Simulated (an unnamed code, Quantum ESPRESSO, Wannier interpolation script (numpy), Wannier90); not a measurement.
**honeycomb sheet of SbBi: spin Hall conductivity from Wannier functions**

How well does honeycomb sheet of SbBi turn a charge current into a spin current?

Calculated with the unnamed code; PBE, plane waves, spinors with spin–orbit coupling; Wannier interpolation.

**1. The starting structure**

The cell holds 2 atoms: 1 Sb and 1 Bi. Its edges and angles: a = 4.339 Å, b = 4.339 Å, c = 14.400 Å, α = 90.0°, β = 90.0°, γ = 120.0°. own sheet built from covalent radii, 13 A of vacuum; start for a relaxation. Vacuum lies along c.

 

**2. Coarse relaxation**

The built sheet is only a guess, so atoms and in-plane cell are relaxed first, cheaply: no spin–orbit coupling and a coarse mesh. The height of the cell is held.

input.yaml reads:

```yaml
crystal:
  lattice:
    - [4.339435, 0.0, 0.0]
    - [-2.169718, 3.758061, 0.0]
    - [0.0, 0.0, 14.4]
  atoms:
    - { symbol: Sb, position: [0.33333333, 0.66666667, 0.54861111] }
    - { symbol: Bi, position: [0.66666667, 0.33333333, 0.45138889] }
kpoints:
  mp_grid: { grid: [5, 5, 1] }
scf:
  occupations: { method: fermi_dirac, width: 0.05 }
  max_iter: 100
hamiltonian:
  xc: pbe
relax:
  adjacent_minimum: "off"
  f_tol: 0.05
  max_steps: 40
  cell: { fix: [c, alpha, beta] }
```

Run with:

```sh
$ dft run input.yaml --threads 4 --pin off --max-ram 10240MiB --backend cpu --events-out ev --progress --plain --runs-dir out
```

Numbers of over 12 decimals in the logs are rounded to 6 here.

The program printed:

```text
Engine: dft, x86_64-unknown-linux-gnu
Pseudopotentials: kind: paw
Pseudopotential: Sb, paw, valence charge 15, recommended cutoff 420 eV (normal), Sb.paw
Pseudopotential: Bi, paw, valence charge 15, recommended cutoff 420 eV (normal), Bi.paw
Functional definition: PBE
  parameter kappa = 0.804
  parameter beta = 0.066725
  exchange = pbe_x(kappa = kappa, mu = beta*pi^2/3)
[...]
--- Relaxed structure (5 steps of the walk, 5 accepted, 1 SCFs on fresh bases) ---
  F+E_penalty+E_count = -18880.78739463 eV   max|allowed force component| = 1.024e-2 eV/Å   (the final SCF, on the basis selected at the relaxed cell)
  cell:  # Å, volume = 226.4240 Å³
    - [4.261031, 2.8345939226615654e-7, 0]
    - [-2.130516, 3.690161, 0]
    - [0, 0, 14.4]
  atoms:
    - { symbol: Sb, position: [0.333333, 0.666667, 0.557857] }
    - { symbol: Bi, position: [0.666667, 0.333333, 0.442143] }
[key lines of the parts left out:]
SCF converged after 7 iterations
Free energy (F): -18880.787395 eV
Fermi energy:    -0.011535 eV
P = ⅓ Tr σ = 0.0058 GPa (0.058 kbar)
```

Run time: 3 s. Hardware: 4 threads of Intel Xeon Platinum 8488C (Sapphire Rapids), shared host; peak memory 0.54 GiB; 9.9 s of CPU time.

Relaxation path:

| step | energy less that of the first step (eV) | largest force component (eV/Å) | pressure (GPa) | volume (Å³) |
| --- | --- | --- | --- | --- |
| 1 | 0.0000 | 1.8450 | 1.25 | 234.83 |
| 2 | -0.1416 | 1.0732 | -1.05 | 235.00 |
| 3 | -0.2312 | 0.0781 | -0.25 | 232.26 |
| 4 | -0.2363 | 0.0394 | -0.05 | 228.67 |
| 5 | -0.2374 | 0.0102 | 0.01 | 226.42 |
| 6* | -0.2369 | 0.0102 | 0.01 | 226.42 |

Relaxation steps marked * repeat the geometry before them on a plane-wave basis chosen anew for their cell, so energy and pressure can jump there.

Forces are held to the 6 operations that the run works with; a distortion that breaks them can't arise in this run.

| cell as run | before | after | change |
| --- | --- | --- | --- |
| a (Å) | 4.339 | 4.261 | -1.8 % |
| b (Å) | 4.339 | 4.261 | -1.8 % |

The atoms that moved most (Å, along periodic axes as changes of fractional coordinates times the final cell, across vacuum about the mean position):

| atom | dx | dy | dz | length |
| --- | --- | --- | --- | --- |
| Sb1 | 0.000 | 0.000 | 0.133 | 0.133 |
| Bi2 | 0.000 | 0.000 | -0.133 | 0.133 |

Final coordinates:

```
Sb Bi
1.0
     4.26103    0.00000    0.00000
    -2.13052    3.69016    0.00000
     0.00000    0.00000   14.40000
Sb Bi
1 1
Direct
  0.33333 0.66667 0.55786
  0.66667 0.33333 0.44214
```

**3. Relaxation**

A finer mesh and a tighter force limit carry the relaxation on; a new start also renews the basis for the changed cell.

input.yaml reads:

```yaml
crystal:
  lattice:
    - [4.2610307175, 2.835e-07, 0.0]
    - [-2.1305156043, 3.690160706, 0.0]
    - [0.0, 0.0, 14.4]
  atoms:
    - { symbol: Sb, position: [0.3333333333, 0.6666666667, 0.5578574311] }
    - { symbol: Bi, position: [0.6666666667, 0.3333333333, 0.4421425689] }
kpoints:
  mp_grid: { grid: [7, 7, 1] }
scf:
  occupations: { method: fermi_dirac, width: 0.05 }
  max_iter: 100
hamiltonian:
  xc: pbe
relax:
  adjacent_minimum: "off"
  f_tol: 0.01
  max_steps: 60
  cell: { fix: [c, alpha, beta] }
```

The program printed:

```text
[...]
Crystal: 2 atoms, lattice volume = 226.424 Å³
Basis set: ecut = 420 eV, 4423 PW (Γ), exchange–correlation on 60×60×200 points (8 copies of the dense FFT grid, shifted against one another)
Bands: 19, of which v1, the nominal top of the filled ones, is band 15 counted from 1 (14 counted from 0)
Symmetry: 6 space group operations
[...]
k-points: 8 of 49 (time reversal used)
[...]
-0.000000      -0.011130      -0.000000
        0.000000      -0.000000      -0.004038
  P = ⅓ Tr σ = -0.0088 GPa (-0.088 kbar)
--- Relaxed structure (4 steps of the walk, 4 accepted, 1 SCFs on fresh bases) ---
[...]
cell:  # Å, volume = 224.7501 Å³
    - [4.245251, 2.82468405982443e-7, 0]
    - [-2.122626, 3.676495, 0]
    - [0, 0, 14.4]
  atoms:
    - { symbol: Sb, position: [0.333333, 0.666667, 0.558188] }
    - { symbol: Bi, position: [0.666667, 0.333333, 0.441812] }
[key lines of the parts left out:]
SCF converged after 6 iterations
Free energy (F): -18880.826825 eV
Fermi energy:    0.051379 eV
```

It took 3 s on 4 threads; peak memory 0.54 GiB.

The steps of the relaxation:

| step | energy less that of the first step (eV) | largest force component (eV/Å) | pressure (GPa) | volume (Å³) |
| --- | --- | --- | --- | --- |
| 1 | 0.0000 | 0.0268 | -0.04 | 226.42 |
| 2 | -0.0003 | 0.0788 | -0.07 | 224.83 |
| 3 | -0.0006 | 0.0193 | -0.03 | 225.04 |
| 4 | -0.0007 | 0.0017 | -0.01 | 224.75 |
| 5* | -0.0006 | 0.0017 | -0.01 | 224.75 |

Relaxation steps marked * repeat the geometry before them on a plane-wave basis chosen anew for their cell, so energy and pressure can jump there.

Forces are held to the 6 operations that the run works with; a distortion that breaks them can't arise in this run.

| cell as run | before | after | change |
| --- | --- | --- | --- |
| a (Å) | 4.261 | 4.245 | -0.4 % |
| b (Å) | 4.261 | 4.245 | -0.4 % |

Final coordinates:

```xyz
2
Lattice="4.2453 0.0000 0.0000 -2.1226 3.6765 0.0000 0.0000 0.0000 14.4000" Properties=species:S:1:pos:R:3
Sb    0.0000    2.4510    8.0379
Bi    2.1226    1.2255    6.3621
```

**4. The state with spin–orbit coupling**

A spin Hall current needs spin–orbit coupling here, so the states are spinors from the start. The run fixes the density and the energy scale for the windows of the Wannier step. A path through the zone is solved too, as a test for the model.

input.yaml reads:

```yaml
crystal:
  lattice:
    - [4.2452508542, 2.825e-07, 0.0]
    - [-2.1226256717, 3.676494944, 0.0]
    - [0.0, 0.0, 14.4]
  atoms:
    - { symbol: Sb, position: [0.3333333333, 0.6666666667, 0.5581881114] }
    - { symbol: Bi, position: [0.6666666667, 0.3333333333, 0.4418118886] }
kpoints:
  mp_grid: { grid: [6, 6, 1] }
  band_path:
    path:
      - [0.0, 0.0, 0.0]
      - [0.5, 0.0, 0.0]
      - [0.3333333333, 0.3333333333, 0.0]
      - [0.0, 0.0, 0.0]
    npoints: 15
scf:
  occupations: { method: fermi_dirac, width: 0.05 }
  n_extra_bands: 8
  max_iter: 120
hamiltonian:
  xc: pbe
magnetization:
  noncollinear: true
  spin_orbit: true
output:
  write_bands: true
  eigenvalues: true
checkpoint:
  write: ck
```

The program printed:

```text
[...]
non-collinear run that drives no moment, with spin-orbit: no starting moment large enough to seed its density (crystal.atoms[].spin), no starting occupations that ask for one, no magnetisation constraint and no magnetic field, so the semilocal B_xc is pinned to zero
Crystal: 2 atoms, lattice volume = 224.750 Å³
Basis set: ecut = 420 eV, 4375 PW (Γ)
Bands: 38, of which v1, the nominal top of the filled ones, is band 30 counted from 1 (29 counted from 0)
Symmetry: 6 space group operations + 6 with time reversal
[...]
k-points: 7 of 36 (time reversal used)
Projection manifold: j_resolved (fully-relativistic pseudo-atomic orbitals)
[...]
SCF iter   1: F=—  HF=-18925.110562 eV  |F-HF|=—  |Δ(HF+E_count)|=         —  Δρ=9.46e-3  dr2=3.40e-1  dr2_m=0.00e0 (ungated)  ethr=1.14e-3  |M|=0.00e0 ∫|m|=0.00e0 μB  |m|>n=0.0e0 m-floor=0.0e0 τ_xc=0.0e0  β_m=0.30  ⟨swp⟩=1.6  Hψ=2013  notcnv=0
[...]
spin=Noncollinear: Resta preconditioning applied to the charge; magnetization (m_x, m_y, m_z) channels mix plain (no charge-response kernel on spin).
SCF iter   2: F=—  HF=-18925.072527 eV  |F-HF|=—  |Δ(HF+E_count)|=   3.80e-2  Δρ=6.82e-3  dr2=1.32e-1  dr2_m=0.00e0 (ungated)  ethr=1.13e-3  |M|=0.00e0 ∫|m|=0.00e0 μB  |m|>n=0.0e0 m-floor=0.0e0 τ_xc=0.0e0  β_m=0.49  ⟨swp⟩=3.3  Hψ=380  notcnv=0  defer=2
[...]
SCF iter   8: F=-18925.051930 eV  HF=-18925.051930 eV  |F-HF|=1.10e-8  |Δ(HF+E_count)|=   2.57e-7  Δρ=1.96e-6  dr2=8.45e-9  dr2_m=0.00e0 (ungated)  ethr=3.33e-10  |M|=0.00e0 ∫|m|=0.00e0 μB  |m|>n=0.0e0 m-floor=0.0e0 τ_xc=0.0e0  ⟨swp⟩=11.7  Hψ=928  notcnv=0
SCF 1 converged in 8 iterations: F = -18925.051930 eV  dr2 = 8.45e-9
[...]
NSCF: frozen V_eff on 46 k-points
SCF converged after 8 iterations
Magnetization: |M| = 0.0000 μB,  M = (+0.0000, +0.0000, +0.0000) μB
Absolute magnetization: 0.0000 μB (∫|m|)
  site 0: m = (+0.0000, +0.0000, +0.0000) μB, |m| = 0.0000 μB  (R = 1.22 Å)
  site 1: m = (+0.0000, +0.0000, +0.0000) μB, |m| = 0.0000 μB  (R = 1.22 Å)
Free energy (F): -18925.051930 eV
[...]
Internal energy: -18925.051285 eV  (E = F + TS)
E sigma→0 (E₀):  -18925.051608 eV
Entropy (-TS):   -0.000645 eV (-0.323 meV/atom)
Fermi energy:    0.223383 eV
[...]
--- Band table (eV; the first three rows and the last of 7) ---
  k-point 0: bands = [... 26 lower, -0.4711, -0.4711, 0.0365, 0.0365, 0.4163, 0.4163, 1.8226, 1.8226, ... 4 higher]
  k-point 1: bands = [... 26 lower, -1.4781, -1.1870, -0.6030, -0.5893, 0.8968, 1.0163, 2.0151, 2.6041, ... 4 higher]
  k-point 2: bands = [... 26 lower, -2.2001, -1.8308, -1.1404, -1.1285, 0.5763, 0.8366, 2.1596, 2.6339, ... 4 higher]
  k-point 6: bands = [... 26 lower, -2.8566, -2.2549, -2.2090, -1.9986, 0.8615, 1.2291, 2.4003, 2.9957, ... 4 higher]
```

Wall time 10 s (4 threads); peak memory 1 GiB.

Numbers from this step:

```yaml
fermi_energy: 0.2234 eV
gap_the_smaller_of_mesh_and_path: 0.38 eV
```

The run, held to time reversal, converged; its Fermi energy lies at 0.22 eV on this program's zero.

**5. Topological invariants**

The run restarts from the converged density, follows the filled states over planes of the zone, and reads parities where the symmetry of the state allows it.

input.yaml, the sections that differ from step 4:

```yaml
kpoints:
  mp_grid: { grid: [6, 6, 1] }
checkpoint:
  read: ck
output:
  topological_invariants: true
# crystal, scf, hamiltonian, magnetization: as in step 4
```

The program printed:

```text
[...]
Crystal: 2 atoms, lattice volume = 224.750 Å³
Basis set: ecut = 420 eV, 4375 PW (Γ)
Bands: 38, of which v1, the nominal top of the filled ones, is band 30 counted from 1 (29 counted from 0)
Symmetry: 6 space group operations + 6 with time reversal
[...]
k-points: 7 of 36 (time reversal used)
[...]
--- Topological invariants of the lowest 30 bands, as many as the electrons (of this functional, at the state reached) ---
  two sampled axes: the sheet's index is ν = 0
  bands 30 and 31 are separated throughout the plane, as estimated from the states at the SCF's k-points
  smallest direct gap kept (no minimum is searched for): 0.3798 eV, known to 2.5e-4 eV, at k = (0.0000, 0.0000, 0.0000) in reciprocal vectors
  plane       ν
  k3 = 0      0
[key lines of the parts left out:]
Converged-ψ floor refinement (derivative, response, wavefunction or occupation consumer): ⟨swp⟩=7.6  Hψ=1815  notcnv=0
SCF converged after 3 iterations
Magnetization: |M| = 0.0000 μB,  M = (+0.0000, +0.0000, +0.0000) μB
Free energy (F): -18925.051930 eV
Fermi energy:    0.223376 eV
```

It took 8.7 s on 4 threads; peak memory 1.1 GiB; 33 s of CPU time.

Planes of the zone:

| normal | place | result |
| --- | --- | --- |
| b3 | centre | ν = 0 |

The Z₂ index is 0: no edge states are protected by time reversal.

**6. Overlaps and projections**

Hall sums need up to millions of k-points, far too many to solve directly. Wannier functions carry the Hamiltonian from a coarse mesh to any point. States in the frozen window are kept exactly on the mesh, and the wide outer window gives the s and p orbitals states to project on.

Trial orbitals: Sb 5s, Sb 5p, Bi 6s and Bi 6p (16 spinor functions). The windows are counted from the Fermi energy of the run before: outer to 10.0 eV above it, frozen to 2.2 eV.

input.yaml, as its differences from that of step 5:

```diff
@@ -22,2 +22,10 @@
 output:
-  topological_invariants: true
+  wannier:
+    kmesh: [4, 4, 1]
+    projections:
+      - { species: Sb, l: s, shell: 5 }
+      - { species: Sb, l: p, shell: 5 }
+      - { species: Bi, l: s, shell: 6 }
+      - { species: Bi, l: p, shell: 6 }
+    seedname: w
+    disentanglement: { window: [-12.33, 10.23], frozen_window: [-12.33, 2.4] }
```

The program printed:

```text
[...]
Crystal: 2 atoms, lattice volume = 224.750 Å³
Basis set: ecut = 420 eV, 4375 PW (Γ)
Bands: 38, of which v1, the nominal top of the filled ones, is band 30 counted from 1 (29 counted from 0)
Symmetry: 6 space group operations + 6 with time reversal
[...]
k-points: 7 of 36 (time reversal used)
Projection manifold: j_resolved (fully-relativistic pseudo-atomic orbitals)
[...]
SCF iter   3: F=-18925.051930 eV  HF=-18925.051930 eV  |F-HF|=4.68e-9  |Δ(HF+E_count)|=   2.23e-9  Δρ=1.28e-6  dr2=3.04e-9  dr2_m=0.00e0 (ungated)  ethr=1.93e-11  |M|=0.00e0 ∫|m|=0.00e0 μB  |m|>n=0.0e0 m-floor=0.0e0 τ_xc=0.0e0  ⟨swp⟩=1.0  Hψ=648  notcnv=0
SCF 1 converged in 3 iterations: F = -18925.051930 eV  dr2 = 3.04e-9
[...]
WARN: eigensolver did not converge in 6 slots of this pass, the one above among them; of largest residual over every band (k=4): 2 band(s) unlocked (lowest unlocked band 36, counted from 0; max residual 1.88e-3 eV among the unlocked bands, 1.88e-3 eV over every band); of lowest unlocked band (k=0): band 36
the Wannier pass solved 6 of the 16 points of its mesh, and has the states at the others by symmetry: states obtained by the crystal's operations at points that were solved too leave a residual of 5.98e-13 eV (read by the count's bands and the next), within 6.67e-6 eV
[...]
SCF converged after 3 iterations
Magnetization: |M| = 0.0000 μB,  M = (+0.0000, +0.0000, +0.0000) μB
Absolute magnetization: 0.0000 μB (∫|m|)
  site 0: m = (+0.0000, +0.0000, +0.0000) μB, |m| = 0.0000 μB  (R = 1.22 Å)
  site 1: m = (+0.0000, +0.0000, +0.0000) μB, |m| = 0.0000 μB  (R = 1.22 Å)
Free energy (F): -18925.051930 eV
[...]
Internal energy: -18925.051285 eV  (E = F + TS)
E sigma→0 (E₀):  -18925.051608 eV
Entropy (-TS):   -0.000645 eV (-0.323 meV/atom)
Fermi energy:    0.223376 eV
[...]
--- Band table (eV; the first three rows and the last of 7) ---
  k-point 0: bands = [... 26 lower, -0.4711, -0.4711, 0.0365, 0.0365, 0.4163, 0.4163, 1.8226, 1.8226, ... 4 higher]
  k-point 1: bands = [... 26 lower, -1.4781, -1.1870, -0.6030, -0.5893, 0.8968, 1.0163, 2.0151, 2.6041, ... 4 higher]
  k-point 2: bands = [... 26 lower, -2.2001, -1.8308, -1.1404, -1.1285, 0.5763, 0.8366, 2.1596, 2.6339, ... 4 higher]
  k-point 6: bands = [... 26 lower, -2.8566, -2.2549, -2.2090, -1.9986, 0.8615, 1.2291, 2.4003, 2.9957, ... 4 higher]
```

The job ended after 12 s (4 threads; peak memory 1.1 GiB; 45 s of CPU time).

The run warns that some states missed the solver's threshold; the test on the path below shows whether that reached the model.

The run wrote the overlaps, projections and energies for the next step.

**7. Sums over the zone**

Now the model is summed over the zone. Several meshes show the convergence; the finer ones use the symmetry of the state to skip equivalent points.

A script picks the subspace from the projections, lowers the spread by a short descent, and takes spin and orbital operators from the orthonormalised projections. Pairs of states closer than 0.02 eV are damped in the spin and orbital sums (the key broadening serves the optics alone). Meshes are rounded to multiples of the Wannier mesh, and the results are averaged over the point group, which imposes its zeros and equalities. The tops of the windows are set anew from the energies on the Wannier mesh. The cell holds 14.4 Å along the normal, vacuum included. Logs give S/cm of that cell; tables and results give the sheet's conductance, and components with a current or field along the normal have no meaning.

berry.in reads:

```
seed = w
model = projections
fermi_energy = 0.22641
temperature = 100
threads = 4
meshes = 44 44 1  96 96 1  144 144 1
reduce_mesh = true
outer_window = -12.33 10.16
frozen_window = -12.33 2.68
subspace_iterations = 15
spread_steps = 150
start = atomic
broadening = 0.1
plane = -0.5 -0.5 -0.0  1 0 0  0 1 0
plane_points = 61
bands_file = bands.tsv
path = 0 0 0  0.5 -0 -0  0.33333333 0.33333333 -0  0 0 0
check_window = 1.69
```

Run with:

```sh
$ python berry.py berry.in
```

The program printed:

```text
Wannier interpolation of Berry-phase quantities

 bands 62, functions 16, k-points 16 (4 4 1), neighbours 8
 states in the outer window: 36 to 41; frozen: 13 to 14
 subspace: Omega_I = 28.9570 A^2 after 15 iterations; least singular value of the projections 6.01e-01; spread descent 55 steps; share on the trial orbitals 0.9856
 total spread 35.9075 A^2
   n      centre (A)                     spread (A^2)
   1    0.0000    2.4978    7.3819     1.9929
   2    0.0000    2.4978    7.3819     1.9929
   3    0.0001    3.0309    8.4878     1.9745
   4    0.0001    3.0309    8.4878     1.9745
   5   -0.0002    2.5261    8.0952     2.8487
   6   -0.0002    2.5261    8.0952     2.8487
[...]
sums are averaged over 12 operations of the point group (6 with time reversal)

 bands on the path within 1.69 eV of the Fermi level: miss against the run's own, r.m.s. 61.2 meV, largest 194 meV (376 levels)
 model ready after 0 s

 anomalous Hall conductivity at the Fermi level (S/cm)
   mesh            T = 0: yz          zx          xy    |  T: yz          zx          xy       seconds   points summed
   44   44    1          0.0         0.0         0.0  |         0.0         0.0         0.0       0.3      1936
   96   96    1          0.0         0.0         0.0  |         0.0         0.0         0.0       0.1       976
  144  144    1          0.0         0.0         0.0  |         0.0         0.0         0.0       0.3      2032
 mesh 44 44 1: spin Hall z:xy x:yz y:zx       2.7       5.5       4.6; orbital    -103.7       9.3     -47.1; Nernst   0.000   0.000   0.000
 mesh 96 96 1: spin Hall z:xy x:yz y:zx       2.9       5.3       3.6; orbital    -102.2       9.2     -44.1; Nernst   0.000   0.000   0.000
 mesh 144 144 1: spin Hall z:xy x:yz y:zx       2.9       5.3       3.6; orbital    -102.2       9.2     -44.1; Nernst   0.000   0.000   0.000
 largest part removed by the averaging on the shifted mesh 44 44 1 (noise of model and mesh): ahc 0, shc 1, ohc 7

 at the Fermi level, T = 100 K: states below 10.000, density of states 0.000 /eV a cell
[...]
plasma energies xx yy zz (eV):    0.000    0.000    0.000
[...]
spin Hall conductivity ((hbar/e) S/cm); rows current, columns field
   x        -1.7        0.0        0.0
             0.0        1.7        5.3
             0.0       -3.6        0.0
   y         0.0        1.7       -5.3
             1.7        0.0        0.0
             3.6        0.0        0.0
   z         0.0        2.9        0.0
            -2.9        0.0        0.0
             0.0        0.0        0.0
 orbital (atom-centred) Hall conductivity ((hbar/e) S/cm); rows current, columns field
   x        -2.8        0.0        0.0
             0.0        2.8        9.2
             0.0       44.1        0.0
   y         0.0        2.8       -9.2
             2.8        0.0        0.0
           -44.1        0.0        0.0
   z         0.0     -102.2        0.0
           102.2        0.0        0.0
             0.0        0.0        0.0
[...]
curvature map on 61 x 61 points: largest |Omega| x y z (A^2)        5.7        4.4        4.6

 done after 2 s
```

Elapsed: 1.9 s, on 4 threads; peak memory 0.1 GiB.

The model misses the run's bands near the Fermi energy by more than 50 meV r.m.s. or 400 meV, so its sums are not taken as properties.

This step gave:

| Item | Value |
| --- | --- |
| least singular value of the projections | 0.6009 |
| miss along the path near the Fermi energy, r.m.s. | 0.06123 eV |
| miss along the path near the Fermi energy, largest | 0.1942 eV |

**8. What came out**

| Property | Result |
| --- | --- |
| Hall conductivities | none obtained |

No Hall value is taken from this chain: the model missed its limits, as told above.

[Logs and program files are shortened in this print: banners, set-up blocks, solver, clock and traceback lines can be left out without a mark of their own.]

[Logs are printed without paths, hosts, clocks, repeated set-up lines and the standing remarks that a program may print on its own settings, such as how far it seeks lower states.]

[Hosts, paths, dates, database ids (printed as entryN), source tags and the programs' standing remarks are cut or masked in the printed files.]

[Where a cell is said to come from a database of computed structures, the database is the Materials Project.]

[Lattice constants of own cells that a recipe calls measured were typed without a cited source.]

[This study's Quantum ESPRESSO runs used version 7.5.]
